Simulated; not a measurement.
## 1T-SnS2 bilayer, AB: dipole of the cell against applied field, fitted and tested on a withheld row

System: 1T-SnS2 bilayer, AB, 4 S and 2 Sn in the cell. Cell as run: a = 3.666, b = 3.666, c = 26.904 Å, angles 90.0, 90.0, 120.0°, 6 atoms. From the study “1T-SnS2 bilayer (AB) in a perpendicular field”.

Method: plane-wave DFT, PBE-D3(BJ), built-in PAW; response to a field along the normal, atoms held. The program's warnings: xc potential rough in thin density. Semilocal functionals give gaps that are too small, and excitons are not included. Spin-orbit coupling is left out, which matters for the bands of elements this heavy.

Computed values, one withheld:

| applied field (V/Å) | dipole of the cell (e·Å) |
| --- | --- |
| -0.4 | ? |
| -0.3 | -0.1857 |
| -0.2 | -0.1237 |
| -0.1 | -0.0618 |
| -0.05 | -0.0309 |
| 0 | 0.0000 |
| 0.05 | 0.0309 |
| 0.1 | 0.0618 |
| 0.2 | 0.1237 |
| 0.3 | 0.1857 |
| 0.4 | 0.2477 |

**Question.** Fit the rows given and predict the dipole of the cell at applied field = -0.4 V/Å.

**Law.** In a weak field the induced dipole is proportional to the field, so the points should lie on a straight line whose intercept is the permanent dipole. In symbols, p = c0 + c1 F, with dipole of the cell in e·Å.

**Fit.** Least squares on 10 rows: the means are 0.04 for F and 0.02477 for the value; the sums about the means are Sxx = 0.429 and Sxy = 0.265522. So c1 = Sxy/Sxx = 0.618932 and c0 = 0.02477 − c1 × 0.04 = 1.2704e-5.

| applied field (V/Å) | computed | fit | computed − fit |
| --- | --- | --- | --- |
| -0.3 | -0.1857 | -0.18567 | -0.00003 |
| -0.2 | -0.1237 | -0.12377 | 0.00007 |
| -0.1 | -0.0618 | -0.06188 | 0.00008 |
| -0.05 | -0.0309 | -0.03093 | 0.00003 |
| 0 | 0.0000 | 0.00001 | -0.00001 |
| 0.05 | 0.0309 | 0.03096 | -0.00006 |
| 0.1 | 0.0618 | 0.06191 | -0.00011 |
| 0.2 | 0.1237 | 0.12380 | -0.00010 |
| 0.3 | 0.1857 | 0.18569 | 0.00001 |
| 0.4 | 0.2477 | 0.24759 | 0.00011 |

The slope, 0.619 e Å²/V, is the response of the cell; times 14.40 eV Å it is a polarisability volume α of 8.91 Å³. Over the cell's area of 11.64 Å², 4πα/A = 9.62 Å, which in a slab model is d (1 − 1/ε).

**Prediction.** At applied field = -0.4 V/Å the law predicts -0.24756 e·Å. The computed value is -0.2477 e·Å, 0.00014 below the prediction (0.1 % of it). The row lies beyond the fitted rows, so this is an extrapolation. The miss is 1.9 times the rms residual of the fit, 0.00007.

Measured cost of this study's runs, whether or not they are used above (PBE-D3(BJ), SnS2, 6 atoms, k-mesh 18×18×1, cutoff 420 eV), all on 4 threads of AMD EPYC 9R14 (Zen 4), shared host:

| run | runs | wall time |
| --- | --- | --- |
| SCF, bands and DOS | 1 | 9.9 s |
| SCF and bands | 10 | 10 to 11 s each |

[Hosts, paths, dates, database ids (printed as entryN), source tags and the programs' standing remarks are cut or masked in the printed files.]

[Maps of the electrostatic potential energy from the program leave out the sawtooth potential of an applied field or a dipole correction, so their vacuum need not be flat; planar profiles and work functions include it.]
